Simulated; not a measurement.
# ScB3 (built on the sites of a database entry of ScGa3), mode at q = (0.25, -0.5, -0.5) of 477.8i cm⁻¹, pattern of space group no. 139: energy from the parent against largest atomic shift, fitted and tested on a withheld row

System: ScB3 (built on the sites of a database entry of ScGa3), mode at q = (0.25, -0.5, -0.5) of 477.8i cm⁻¹, pattern of space group no. 139, 4 Sc and 12 B in the cell. Cell as run: a = 4.616, b = 4.616, c = 7.299 Å, angles 71.6, 71.6, 90.0°, 16 atoms. From the study “What ScB3 (built on the sites of a database entry of ScGa3) distorts into”.

Method: DFT LDA, scalar-relativistic, plane waves, norm-conserving pseudopotentials. Settings shared by all rows: cutoff 1061.24 eV, Methfessel-Paxton occupations, smearing width 0.15 eV. Each path keeps the symmetry of its pattern, so a lower phase may lie along a pattern not tried. The volume moved by more than a tenth on the k mesh of the start, so the energy gain is rough. The starting cell was built on a prototype and not taken from a measurement, so the phase need not exist.

The table, with one value held back:

| largest atomic shift (Å) | energy from the parent (meV/atom) |
| --- | --- |
| 0 | 0.0 |
| 0.04 | -3.6 |
| 0.08 | -14.5 |
| 0.14 | -45.5 |
| 0.22 | -111.3 |
| 0.32 | -208.7 |
| 0.45 | -295.8 |
| 0.6 | ? |

Q: Fit the rows given and predict the energy from the parent at largest atomic shift = 0.6 Å.

**Law.** Measured from the parent, where it is zero, the energy is expanded in even powers of the amplitude, as for a mode whose two signs are alike. In symbols, E = c2 u² + c4 u⁴ + c6 u⁶, with energy from the parent in meV/atom.

**Fit.** Least squares on 6 rows gives c2 = -2439.62, c4 = 2926.78 and c6 = 9421.35.

| largest atomic shift (Å) | computed | fit | computed − fit |
| --- | --- | --- | --- |
| 0.04 | -3.6 | -3.90 | 0.30 |
| 0.08 | -14.5 | -15.49 | 0.99 |
| 0.14 | -45.5 | -46.62 | 1.12 |
| 0.22 | -111.3 | -110.15 | -1.15 |
| 0.32 | -208.7 | -209.01 | 0.31 |
| 0.45 | -295.8 | -295.77 | -0.03 |

The quadratic term is negative, so the parent is unstable along this mode; the fit's minimum lies at u = 0.456 Å, 296 meV/atom down.

**Prediction.** At largest atomic shift = 0.6 Å the law predicts -59.39 meV/atom. The computed value is -141.1 meV/atom, 81.71 below the prediction (137.6 % of it). The row lies beyond the fitted rows, so this is an extrapolation. The miss is 100 times the rms residual of the fit, 0.79.

So the prediction fails: the law follows the fitted rows but not this one.

Measured cost of this study's runs, whether or not they are used above (LDA, ScB3, cutoff 1061.2 eV), all on 4 threads of Arm Neoverse V1, shared host:

| run | atoms | k-mesh | q-mesh | runs | wall time |
| --- | --- | --- | --- | --- | --- |
| SCF | 4 | 6×6×6 | – | 1 | 0.7 s |
| cell relaxation | 4 | 6×6×6 | – | 1 | 4.5 s |
| cell relaxation | 4 | 12×12×12 | – | 2 | 4.8 to 6 s each |
| DFPT phonons | 4 | 12×12×12 | – | 1 | 44 s |
| DFPT phonons | 4 | 12×12×12 | 4×4×4 | 1 | 18 min |
| SCF | 8 | 10×10×10 | – | 8 | 4.3 to 6.2 s each |
| cell relaxation | 8 | 10×10×10 | – | 1 | 46 s |
| cell relaxation | 8 | 8×8×8 | – | 1 | 16 s |
| DFPT phonons | 8 | 8×8×8 | – | 1 | 2.1 min |
| SCF | 16 | 8×8×8 | – | 8 | 24 to 30 s each |

[Hosts, paths, dates, database ids (printed as entryN), source tags and the programs' standing remarks are cut or masked in the printed files.]
